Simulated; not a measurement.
# O on Li(110): change of the work function, part 2 of 5

Wanted: Δφ(θ) for O/Li(110), starting from the longbridge site.

Plane-wave DFT, r2SCAN, built-in PAW (the session's first sound run).

So far, work function, upper face (eV): step 2 (the clean slab) 3.25.

**3. The covered slab, k-mesh 4×4×1, coverage 0.111 ML**

System of this step: Li36O (O/Li(110)). The cell holds 37 atoms: 36 Li and 1 O. Its edges and angles: a = 9.067 Å, b = 9.067 Å, c = 26.146 Å, α = 90.0°, β = 90.0°, γ = 70.5°. Vacuum lies along c.

The clean slab as it ended is repeated in the plane and the adsorbate is set on one face; the cell's size fixes the coverage, and the k-mesh shrinks with it to keep the sampling density about even. Adsorbate and upper layers relax, since the dipole depends on the height.

Input file input.yaml:

```yaml
crystal:
  lattice:
    - [7.4034079989, -5.235, 0.0]
    - [7.4034079989, 5.235, 0.0]
    - [0.0, 0.0, 26.1455521384]
  atoms:
    - { symbol: Li, position: [0.0, 0.0, 0.3442268097] }
    - { symbol: Li, position: [0.1666666667, 0.1666666667, 0.4386139029] }
    - { symbol: Li, position: [0.0, 0.0, 0.5330812111] }
    - { symbol: Li, position: [0.1666666667, 0.1666666667, 0.6233513073] }
    - { symbol: Li, position: [0.0, 0.3333333333, 0.3442268097] }
    - { symbol: Li, position: [0.1666666667, 0.5, 0.4386139029] }
    - { symbol: Li, position: [0.0, 0.3333333333, 0.5330812111] }
    - { symbol: Li, position: [0.1666666667, 0.5, 0.6233513073] }
    - { symbol: Li, position: [0.0, 0.6666666667, 0.3442268097] }
    - { symbol: Li, position: [0.1666666667, 0.8333333333, 0.4386139029] }
    - { symbol: Li, position: [0.0, 0.6666666667, 0.5330812111] }
    - { symbol: Li, position: [0.1666666667, 0.8333333333, 0.6233513073] }
    - { symbol: Li, position: [0.3333333333, 0.0, 0.3442268097] }
    - { symbol: Li, position: [0.5, 0.1666666667, 0.4386139029] }
    - { symbol: Li, position: [0.3333333333, 0.0, 0.5330812111] }
    - { symbol: Li, position: [0.5, 0.1666666667, 0.6233513073] }
    - { symbol: Li, position: [0.3333333333, 0.3333333333, 0.3442268097] }
    - { symbol: Li, position: [0.5, 0.5, 0.4386139029] }
    - { symbol: Li, position: [0.3333333333, 0.3333333333, 0.5330812111] }
    - { symbol: Li, position: [0.5, 0.5, 0.6233513073] }
    - { symbol: Li, position: [0.3333333333, 0.6666666667, 0.3442268097] }
    - { symbol: Li, position: [0.5, 0.8333333333, 0.4386139029] }
    - { symbol: Li, position: [0.3333333333, 0.6666666667, 0.5330812111] }
    - { symbol: Li, position: [0.5, 0.8333333333, 0.6233513073] }
    - { symbol: Li, position: [0.6666666667, 0.0, 0.3442268097] }
    - { symbol: Li, position: [0.8333333333, 0.1666666667, 0.4386139029] }
    - { symbol: Li, position: [0.6666666667, 0.0, 0.5330812111] }
    - { symbol: Li, position: [0.8333333333, 0.1666666667, 0.6233513073] }
    - { symbol: Li, position: [0.6666666667, 0.3333333333, 0.3442268097] }
    - { symbol: Li, position: [0.8333333333, 0.5, 0.4386139029] }
    - { symbol: Li, position: [0.6666666667, 0.3333333333, 0.5330812111] }
    - { symbol: Li, position: [0.8333333333, 0.5, 0.6233513073] }
    - { symbol: Li, position: [0.6666666667, 0.6666666667, 0.3442268097] }
    - { symbol: Li, position: [0.8333333333, 0.8333333333, 0.4386139029] }
    - { symbol: Li, position: [0.6666666667, 0.6666666667, 0.5330812111] }
    - { symbol: Li, position: [0.8333333333, 0.8333333333, 0.6233513073] }
    - { symbol: O, position: [0.0, 0.0, 0.6557731903] }
kpoints:
  mp_grid: { grid: [4, 4, 1] }
hamiltonian:
  xc: r2scan
scf:
  occupations: { method: fermi_dirac, width: 0.1 }
  convergence: { dr2_threshold: 1.0e-08 }
efield:
  axis: 3
  dipole_correction: true
  ramp_position: 0.97
  ramp_width: 0.06
relax:
  f_tol: 0.02
  max_steps: 60
  constraints:
    - { sites: [0, 1, 4, 5, 8, 9, 12, 13, 16, 17, 20, 21, 24, 25, 28, 29, 32, 33] }
output:
  bader: true
  write_potential: true
  write_density: true
  volumetric_format: npy
```

On the command line:

```bash
> dft run input.yaml --threads 4 --pin off --max-ram 6144MiB --backend cpu --events-out ev --progress --plain --runs-dir out
```

Numbers of over 12 decimals in the logs are rounded to 6 here.

The program printed:

```text
[...]
Crystal: 37 atoms, lattice volume = 2026.638 Å³
Basis set: ecut = 500 eV, 51471 PW (Γ), exchange–correlation on 288×288×768 points (64 copies of the dense FFT grid, shifted against one another)
Bands: 94, of which v1, the nominal top of the filled ones, is band 57 counted from 1 (56 counted from 0)
Symmetry: 4 space group operations
[...]
k-points: 7 of 16
[...]
SCF iter   1: F=—  HF=-7949.109237 eV  |F-HF|=—  |Δ(HF+E_count)|=         —  Δρ=1.99e-3  dr2=1.36e-1  dr2_τ=4.05e-2  ethr=1.77e-3  p=-0.184 e·Å  D=-1.65e-2 V/Å  ΔV_dip=0.43 eV  dr2_dipole=1.56e-2  V_vac-E_F(+/−)=3.57/3.14 eV  ⟨swp⟩=13.6  Hψ=3802  notcnv=0  defer=43
[...]
SCF iter   9: F=-7949.153770 eV  HF=-7949.153770 eV  |F-HF|=1.45e-9  |Δ(HF+E_count)|=   1.25e-8  Δρ=2.85e-7  dr2=2.66e-9  dr2_τ=5.08e-11  ethr=8.77e-12  p=-0.117 e·Å  D=-1.04e-2 V/Å  ΔV_dip=0.27 eV  dr2_dipole=6.22e-12  V_vac-E_F(+/−)=3.58/3.31 eV  ⟨swp⟩=8.3  Hψ=2917  notcnv=0
SCF 1 converged in 9 iterations: F = -7949.153770 eV  dr2 = 2.66e-9
[...]
relax step   1: F+E_penalty+E_count = -7949.15376995 eV  Δ(F+E_penalty+E_count) = +0.000e0 eV  max|allowed force component| = 2.216e0 eV/Å  Δτ_max = 0.0000 Å  (9 SCF iters, accepted)
[...]
SCF iter   9: F=-7950.063465 eV  HF=-7950.063465 eV  |F-HF|=2.69e-10  |Δ(HF+E_count)|=   2.97e-8  Δρ=1.68e-7  dr2=2.74e-9  dr2_τ=2.50e-11  ethr=8.77e-12  p=-0.033 e·Å  D=-2.96e-3 V/Å  ΔV_dip=0.08 eV  dr2_dipole=3.22e-10  V_vac-E_F(+/−)=3.39/3.31 eV  ⟨swp⟩=9.0  Hψ=2997  notcnv=0
SCF 2 converged in 9 iterations: F = -7950.063465 eV  dr2 = 2.74e-9
[...]
relax step   2: F+E_penalty+E_count = -7950.06346461 eV  Δ(F+E_penalty+E_count) = -9.097e-1 eV  max|allowed force component| = 1.686e0 eV/Å  Δτ_max = 0.1949 Å  (9 SCF iters, accepted)
[...]
SCF iter   9: F=-7950.783624 eV  HF=-7950.783624 eV  |F-HF|=1.21e-9  |Δ(HF+E_count)|=   2.24e-8  Δρ=1.34e-7  dr2=1.57e-9  dr2_τ=6.88e-12  ethr=8.77e-12  p=0.043 e·Å  D=3.80e-3 V/Å  ΔV_dip=-0.10 eV  dr2_dipole=7.25e-11  V_vac-E_F(+/−)=3.22/3.32 eV  ⟨swp⟩=8.4  Hψ=2913  notcnv=0
SCF 3 converged in 9 iterations: F = -7950.783624 eV  dr2 = 1.57e-9
relax step   3: F+E_penalty+E_count = -7950.78362417 eV  Δ(F+E_penalty+E_count) = -7.202e-1 eV  max|allowed force component| = 1.022e0 eV/Å  Δτ_max = 0.1931 Å  (9 SCF iters, accepted)
[...]
relax step   4: F+E_penalty+E_count = -7951.29188847 eV  Δ(F+E_penalty+E_count) = -5.083e-1 eV  max|allowed force component| = 7.585e-1 eV/Å  Δτ_max = 0.1961 Å  (9 SCF iters, accepted)
[...]
relax step   5: F+E_penalty+E_count = -7951.57952520 eV  Δ(F+E_penalty+E_count) = -2.876e-1 eV  max|allowed force component| = 5.788e-1 eV/Å  Δτ_max = 0.1949 Å  (9 SCF iters, accepted)
[...]
relax step   6: F+E_penalty+E_count = -7951.67833097 eV  Δ(F+E_penalty+E_count) = -9.881e-2 eV  max|allowed force component| = 5.534e-1 eV/Å  Δτ_max = 0.1948 Å  (9 SCF iters, accepted)
[...]
relax step   7: F+E_penalty+E_count = -7951.70573772 eV  Δ(F+E_penalty+E_count) = -2.741e-2 eV  max|allowed force component| = 2.775e-1 eV/Å  Δτ_max = 0.1412 Å  (9 SCF iters, accepted)
[...]
relax step   8: F+E_penalty+E_count = -7951.72236852 eV  Δ(F+E_penalty+E_count) = -1.663e-2 eV  max|allowed force component| = 6.350e-2 eV/Å  Δτ_max = 0.0728 Å  (8 SCF iters, accepted)
SCF iter   1: F=—  HF=-7951.716820 eV  |F-HF|=—  |Δ(HF+E_count)|=         —  Δρ=2.47e-4  dr2=2.07e-3  dr2_τ=2.74e-3  ethr=4.13e-5  p=0.122 e·Å  D=1.09e-2 V/Å  ΔV_dip=-0.29 eV  dr2_dipole=7.34e-7  V_vac-E_F(+/−)=3.04/3.32 eV  ⟨swp⟩=4.0  Hψ=1245  notcnv=0  defer=35
[...]
SCF iter   7: F=-7951.724047 eV  HF=-7951.724047 eV  |F-HF|=1.75e-9  |Δ(HF+E_count)|=   7.55e-8  Δρ=3.11e-7  dr2=6.72e-9  dr2_τ=2.67e-11  ethr=8.77e-12  p=0.122 e·Å  D=1.09e-2 V/Å  ΔV_dip=-0.28 eV  dr2_dipole=2.04e-10  V_vac-E_F(+/−)=3.04/3.32 eV  ⟨swp⟩=7.4  Hψ=3239  notcnv=0
SCF 9 converged in 7 iterations: F = -7951.724047 eV  dr2 = 6.72e-9
relax step   9: F+E_penalty+E_count = -7951.72404658 eV  Δ(F+E_penalty+E_count) = -1.678e-3 eV  max|allowed force component| = 1.334e-2 eV/Å  Δτ_max = 0.0206 Å  (7 SCF iters, accepted)
NSCF: frozen V_eff on 7 k-points
the search or the solves at the SCF's close may have found levels that the self-consistency loop had missed (the run counts none). By its estimate they hold under 1e-12 electrons; where the run keeps them, the occupations were computed again with them
[...]
SCF iter   2: F=-7951.724047 eV  HF=-7951.724047 eV  |F-HF|=8.45e-10  |Δ(HF+E_count)|=   3.22e-9  Δρ=1.26e-7  dr2=1.35e-9  dr2_τ=8.09e-12  ethr=5.85e-12  p=0.122 e·Å  D=1.09e-2 V/Å  ΔV_dip=-0.28 eV  dr2_dipole=1.02e-10  V_vac-E_F(+/−)=3.04/3.32 eV  ⟨swp⟩=7.1  Hψ=2424  notcnv=0
SCF 10 converged in 2 iterations: F = -7951.724047 eV  dr2 = 1.35e-9
[...]
SCF converged after 2 iterations
Free energy (F): -7951.724047 eV
[...]
Internal energy: -7951.149008 eV  (E = F + TS)
E sigma→0 (E₀):  -7951.436527 eV
Entropy (-TS):   -0.575038 eV (-15.542 meV/atom)
Fermi energy:    -1.494317 eV
Dipole field:    D = 0.010861 V/Å  (p = 0.121639 e·Å, saw-weighted, corrected)
Work function:   Φ+ = 3.0393 eV   Φ− = 3.3233 eV
[...]
--- Forces (eV/Å), atoms counted from 1 ---
  atom   1  Li    -0.00000000    -0.00000000     0.04953787
  atom   2  Li    -0.01760195     0.00000000    -0.07956364
  atom   3  Li     0.00000000     0.00000000    -0.00705338
  atom   4  Li     0.00871962     0.00000000    -0.00015556
  atom   5  Li     0.00454114     0.00343291     0.07618537
  atom   6  Li     0.00133489     0.01017197    -0.11752611
  atom   7  Li    -0.00126174     0.00158882    -0.00154762
  atom   8  Li     0.00048959    -0.00011811     0.00023369
  atom   9  Li    -0.00454114    -0.00343291     0.07618537
  atom  10  Li    -0.00000000     0.05154156     0.02991938
  atom  11  Li     0.00126174    -0.00158882    -0.00154762
  atom  12  Li    -0.00000000    -0.01334856     0.00023314
  atom  13  Li     0.00454114    -0.00343291     0.07618537
  atom  14  Li     0.00133489    -0.01017197    -0.11752611
  atom  15  Li    -0.00126174    -0.00158882    -0.00154762
  atom  16  Li     0.00048959     0.00011811     0.00023369
  atom  17  Li     0.00576305    -0.00000000     0.07878528
  atom  18  Li     0.00000000    -0.00000000    -0.11112854
  atom  19  Li    -0.00155148    -0.00000000     0.00161557
  atom  20  Li     0.00000000     0.00000000    -0.00016997
  atom  21  Li    -0.00000000    -0.00890515     0.08756641
  atom  22  Li    -0.00133489     0.01017197    -0.11752611
  atom  23  Li     0.00000000     0.00266001    -0.00007157
  atom  24  Li    -0.00048959    -0.00011811     0.00023369
  atom  25  Li    -0.00454114     0.00343291     0.07618537
  atom  26  Li    -0.00000000    -0.05154156     0.02991938
  atom  27  Li     0.00126174     0.00158882    -0.00154762
  atom  28  Li     0.00000000     0.01334856     0.00023314
  atom  29  Li    -0.00000000     0.00890515     0.08756641
  atom  30  Li    -0.00133489    -0.01017197    -0.11752611
  atom  31  Li    -0.00000000    -0.00266001    -0.00007157
  atom  32  Li    -0.00048959     0.00011811     0.00023369
  atom  33  Li    -0.00576305     0.00000000     0.07878528
  atom  34  Li     0.01760195    -0.00000000    -0.07956364
  atom  35  Li     0.00155148     0.00000000     0.00161557
  atom  36  Li    -0.00871962    -0.00000000    -0.00015556
  atom  37  O     -0.00000000    -0.00000000     0.00235916
  max |Σ_I F_I| component: 4.16e-4 eV/Å
--- Band table (eV; the first three rows and the last of 7) ---
  k-point 0: bands = [... 53 lower, -2.0559, -1.9999, -1.8087, -1.6638, -1.6430, -1.5887, -1.2445, -0.9642, ... 33 higher]
  k-point 1: bands = [... 53 lower, -2.1544, -1.8336, -1.7235, -1.6780, -1.5441, -1.3953, -1.3489, -1.1502, ... 33 higher]
  k-point 2: bands = [... 53 lower, -1.7212, -1.6651, -1.5707, -1.4511, -1.4335, -1.3998, -1.3483, -1.2814, ... 33 higher]
  k-point 6: bands = [... 53 lower, -1.7489, -1.7269, -1.6692, -1.2591, -1.2509, -1.2145, -1.1408, -1.1356, ... 33 higher]
--- Relaxed structure (9 steps of the walk, 9 accepted, 0 SCFs on fresh bases) ---
  F+E_penalty+E_count = -7951.72404658 eV   max|allowed force component| = 1.334e-2 eV/Å
  atoms:
    - { symbol: Li, position: [0.0, 0.0, 0.3442268097] }
    - { symbol: Li, position: [0.166667, 0.166667, 0.4386139029] }
    - { symbol: Li, position: [-1.25908114532278e-18, -1.2590811453227765e-18, 0.545926] }
    - { symbol: Li, position: [0.123296, 0.123296, 0.624364] }
    - { symbol: Li, position: [-2.7755575615628914e-17, 0.333333, 0.3442268097] }
    - { symbol: Li, position: [0.166667, 0.5, 0.4386139029] }
    - { symbol: Li, position: [-0.000884281, 0.336497, 0.530973] }
    - { symbol: Li, position: [0.170769, 0.470686, 0.619014] }
    - { symbol: Li, position: [-5.551115123125783e-17, 0.666667, 0.3442268097] }
    - { symbol: Li, position: [0.166667, 0.833333, 0.4386139029] }
    - { symbol: Li, position: [0.000884281, 0.663503, 0.530973] }
    - { symbol: Li, position: [0.172764, 0.827236, 0.623075] }
    - { symbol: Li, position: [0.333333, -2.7755575615628914e-17, 0.3442268097] }
    - { symbol: Li, position: [0.5, 0.166667, 0.4386139029] }
    - { symbol: Li, position: [0.336497, -0.000884281, 0.530973] }
    - { symbol: Li, position: [0.470686, 0.170769, 0.619014] }
    - { symbol: Li, position: [0.333333, 0.333333, 0.3442268097] }
    - { symbol: Li, position: [0.500000, 0.500000, 0.4386139029] }
    - { symbol: Li, position: [0.330461, 0.330461, 0.528122] }
    - { symbol: Li, position: [0.500000, 0.500000, 0.621533] }
    - { symbol: Li, position: [0.333333, 0.6666666667, 0.3442268097] }
    - { symbol: Li, position: [0.500000, 0.833333, 0.4386139029] }
    - { symbol: Li, position: [0.340132, 0.659868, 0.531883] }
    - { symbol: Li, position: [0.529314, 0.829231, 0.619014] }
    - { symbol: Li, position: [0.666667, -5.551115123125783e-17, 0.3442268097] }
    - { symbol: Li, position: [0.833333, 0.166667, 0.4386139029] }
    - { symbol: Li, position: [0.663503, 0.000884281, 0.530973] }
    - { symbol: Li, position: [0.827236, 0.172764, 0.623075] }
    - { symbol: Li, position: [0.6666666667, 0.333333, 0.3442268097] }
    - { symbol: Li, position: [0.833333, 0.500000, 0.4386139029] }
    - { symbol: Li, position: [0.659868, 0.340132, 0.531883] }
    - { symbol: Li, position: [0.829231, 0.529314, 0.619014] }
    - { symbol: Li, position: [0.6666666667, 0.6666666667, 0.3442268097] }
    - { symbol: Li, position: [0.833333, 0.833333, 0.4386139029] }
    - { symbol: Li, position: [0.669539, 0.669539, 0.528122] }
    - { symbol: Li, position: [0.876704, 0.876704, 0.624364] }
    - { symbol: O, position: [3.7566333016319824e-18, 3.756633301631975e-18, 0.617448] }
--- Bader charges: 37 sites ---
  site symbol  charge [e]  shift [e] shared [e]
     0     Li      0.8116     0.0004    -0.0225
     1     Li      0.8306     0.0002     0.0183
     2     Li      0.8471     0.0002     0.4032
     3     Li      0.8457     0.0001     0.4839
     4     Li      0.8092     0.0004    -0.0177
     5     Li      0.8302     0.0001     0.0166
     6     Li      0.8268     0.0002    -0.0179
     7     Li      0.8083     0.0008    -0.0281
     8     Li      0.8092     0.0004    -0.0177
     9     Li      0.8333     0.0002     0.0244
    10     Li      0.8268     0.0002    -0.0179
    11     Li      0.8425     0.0003     0.3284
    12     Li      0.8092     0.0004    -0.0177
    13     Li      0.8302     0.0001     0.0166
    14     Li      0.8268     0.0002    -0.0179
    15     Li      0.8083     0.0008    -0.0281
    16     Li      0.8089     0.0004    -0.0158
    17     Li      0.8302     0.0001     0.0187
    18     Li      0.8259     0.0001     0.0235
    19     Li      0.8136     0.0002    -0.0016
    20     Li      0.8095     0.0004    -0.0128
    21     Li      0.8302     0.0001     0.0166
    22     Li      0.8278     0.0001     0.0086
    23     Li      0.8083     0.0008    -0.0281
    24     Li      0.8092     0.0004    -0.0177
    25     Li      0.8333     0.0002     0.0244
    26     Li      0.8268     0.0002    -0.0179
    27     Li      0.8425     0.0003     0.3284
    28     Li      0.8095     0.0004    -0.0128
    29     Li      0.8302     0.0001     0.0166
    30     Li      0.8278     0.0001     0.0086
    31     Li      0.8083     0.0008    -0.0281
    32     Li      0.8089     0.0004    -0.0158
    33     Li      0.8306     0.0002     0.0183
    34     Li      0.8259     0.0001     0.0235
    35     Li      0.8457     0.0001     0.4839
    36      O     -1.9261     0.0023    -1.9261
  maxima off the nuclei: 34, with 27.7225 electrons
  on the straight line to a nucleus their density falls by 4.6e-2 to 8.0e-2 of itself; PAW files or a low cutoff
  can make one that falls by little (a run on other files and one at a higher cutoff tell): if they did, read the shared
  charge, to which what the maxima have on the atom's side is counted
  estimated error of the sums over rays = 1.1e-3 e
```

Elapsed: 10 min, on 4 threads of Intel Xeon 6975P-C (Granite Rapids), shared host; peak memory 5.9 GiB; 39 min of CPU time.

Step by step:

```tsv
step	energy less that of the first step (eV)	largest force component (eV/Å)
1	0.0000	2.2157
2	-0.9097	1.6861
3	-1.6299	1.0224
4	-2.1381	0.7585
5	-2.4258	0.5788
6	-2.5246	0.5534
7	-2.5520	0.2775
8	-2.5686	0.0635
9	-2.5703	0.0133
```

The run keeps the 4 symmetry operations that it works with, so distortions that break them were not tested.

The atoms that moved most (Å):

```tsv
atom	dx	dy	dz	length
O37	0.000	0.000	-1.002	1.002
Li4	-0.642	0.000	0.026	0.643
Li36	0.642	0.000	0.026	0.643
Li3	0.000	0.000	0.336	0.336
Li8	-0.187	-0.175	-0.113	0.280
Li16	-0.187	0.175	-0.113	0.280
Li32	0.187	0.175	-0.113	0.280
Li24	0.187	-0.175	-0.113	0.280
```

The relaxed structure:

```xyz
37
Lattice="7.4034 -5.2350 0.0000 7.4034 5.2350 0.0000 0.0000 0.0000 26.1456" Properties=species:S:1:pos:R:3
Li    0.0000    0.0000    9.0000
Li    2.4678    0.0000   11.4678
Li    0.0000    0.0000   14.2735
Li    1.8256    0.0000   16.3243
Li    2.4678    1.7450    9.0000
Li    4.9356    1.7450   11.4678
Li    2.4847    1.7662   13.8826
Li    4.7490    1.5701   16.1845
Li    4.9356    3.4900    9.0000
Li    7.4034    3.4900   11.4678
Li    4.9187    3.4688   13.8826
Li    7.4034    3.4262   16.2907
Li    2.4678   -1.7450    9.0000
Li    4.9356   -1.7450   11.4678
Li    2.4847   -1.7662   13.8826
Li    4.7490   -1.5701   16.1845
Li    4.9356    0.0000    9.0000
Li    7.4034    0.0000   11.4678
Li    4.8931    0.0000   13.8080
Li    7.4034    0.0000   16.2503
Li    7.4034    1.7450    9.0000
Li    9.8712    1.7450   11.4678
Li    7.4034    1.6738   13.9064
Li   10.0579    1.5701   16.1845
Li    4.9356   -3.4900    9.0000
Li    7.4034   -3.4900   11.4678
Li    4.9187   -3.4688   13.8826
Li    7.4034   -3.4262   16.2907
Li    7.4034   -1.7450    9.0000
Li    9.8712   -1.7450   11.4678
Li    7.4034   -1.6738   13.9064
Li   10.0579   -1.5701   16.1845
Li    9.8712    0.0000    9.0000
Li   12.3390    0.0000   11.4678
Li    9.9137    0.0000   13.8080
Li   12.9812    0.0000   16.3243
O     0.0000    0.0000   16.1435
```

Numbers from this step:

| Item | Value |
| --- | --- |
| energy at zero smearing | -7951.4365 eV |
| work function, upper face | 3.039 eV |
| work function, lower face | 3.323 eV |
| dipole along the normal | 0.1216 e·Å |
| step between the vacuum levels | -0.2840 eV |

Running mean over 2.468 Å of the planar mean; the ramp of the sawtooth is left out. Electron's electrostatic potential energy less the Fermi level against z:

```tsv
z (Å)	electron's electrostatic potential energy less the Fermi level (eV)
3	3.32
4	3.32
5	3.30
6	3.19
7	2.54
8	0.0714
9	-0.953
10	-0.731
11	-0.649
12	-0.676
13	-0.656
14	-0.693
15	-1.15
16	-1.12
17	-0.598
18	2.04
19	2.87
20	3.01
21	3.04
22	3.04
23	3.04
```

The relaxation took 9 steps and lowered the energy by 2.6 eV; the largest force on the free atoms ends at 0.013 eV/Å.

The covered face has 3.04 eV, -0.21 eV against the clean one; the bare back face has moved by +0.01 eV, a measure of how thin the slab is. The added atoms end 0.2 Å under the highest substrate atom on average, so this is no overlayer any more.

(Continued in part 3 of 5.)

[Logs are printed without paths, hosts, clocks, repeated set-up lines and the standing remarks that a program may print on its own settings, such as how far it seeks lower states.]

[Hosts, paths, dates, database ids (printed as entryN), source tags and the programs' standing remarks are cut or masked in the printed files.]

[Maps of the electrostatic potential energy from the program leave out the sawtooth potential of an applied field or a dipole correction, so their vacuum need not be flat; planar profiles and work functions include it.]
